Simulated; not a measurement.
# Rh(100): dipole of the cell against applied field, fitted and tested on a withheld row

System: Rh(100), 6 Rh in the cell. Cell as run: a = 2.687, b = 2.687, c = 27.500 Å, angles 90.0, 90.0, 90.0°, 6 atoms. From the study “How Rh(100) screens a field”.

Method: plane-wave DFT, r2SCAN, built-in PAW; screening of a field by a metal slab. The program's warnings: vacuum below Fermi and xc potential rough in thin density. The atoms are held at bulk positions with the tabulated experimental lattice constant.

Computed values, one withheld:

```csv
applied field (V/Å),dipole of the cell (e·Å)
-0.2,-0.1027
-0.1,-0.0514
-0.05,-0.0257
0,0.0000
0.05,0.0257
0.1,0.0514
0.2,0.1027
0.4,?
```

Fit the rows given and predict the dipole of the cell at applied field = 0.4 V/Å.

**Law.** In a weak field the induced dipole is proportional to the field, so the points should lie on a straight line whose intercept is the permanent dipole. In symbols, p = c0 + c1 F, with dipole of the cell in e·Å.

**Fit.** Least squares on 7 rows: the means are -3.9651e-18 for F and -1.9825e-18 for the value; the sums about the means are Sxx = 0.105 and Sxy = 0.05393. So c1 = Sxy/Sxx = 0.513619 and c0 = -1.9825e-18 − c1 × (-3.9651e-18) = 0.

```
applied field (V/Å)  computed       fit  computed − fit
               -0.2   -0.1027  -0.10272         0.00002
               -0.1   -0.0514  -0.05136        -0.00004
              -0.05   -0.0257  -0.02568        -0.00002
                  0    0.0000   0.00000         0.00000
               0.05    0.0257   0.02568         0.00002
                0.1    0.0514   0.05136         0.00004
                0.2    0.1027   0.10272        -0.00002
```

The slope, 0.514 e Å²/V, is the response of the cell; times 14.40 eV Å it is a polarisability volume α of 7.4 Å³. Over the cell's area of 7.22 Å², 4πα/A = 12.9 Å, which in a slab model is d (1 − 1/ε).

**Prediction.** At applied field = 0.4 V/Å the law predicts 0.20545 e·Å. The computed value is 0.2055 e·Å, within one unit of its last digit of the prediction. The row lies beyond the fitted rows, so this is an extrapolation. The miss is of the size of the rounding of the printed values.

Measured cost of this study's runs, whether or not they are used above (SCF, r2SCAN, Rh, 6 atoms, k-mesh 18×18×1, cutoff 500 eV): 8 runs, 57 to 73 s each, on 4 threads of Arm Neoverse V1, shared host.

[Logs are printed without paths, hosts, clocks, repeated set-up lines and the standing remarks that a program may print on its own settings, such as how far it seeks lower states.]

[Hosts, paths, dates, database ids (printed as entryN), source tags and the programs' standing remarks are cut or masked in the printed files.]

[Maps of the electrostatic potential energy from the program leave out the sawtooth potential of an applied field or a dipole correction, so their vacuum need not be flat; planar profiles and work functions include it.]
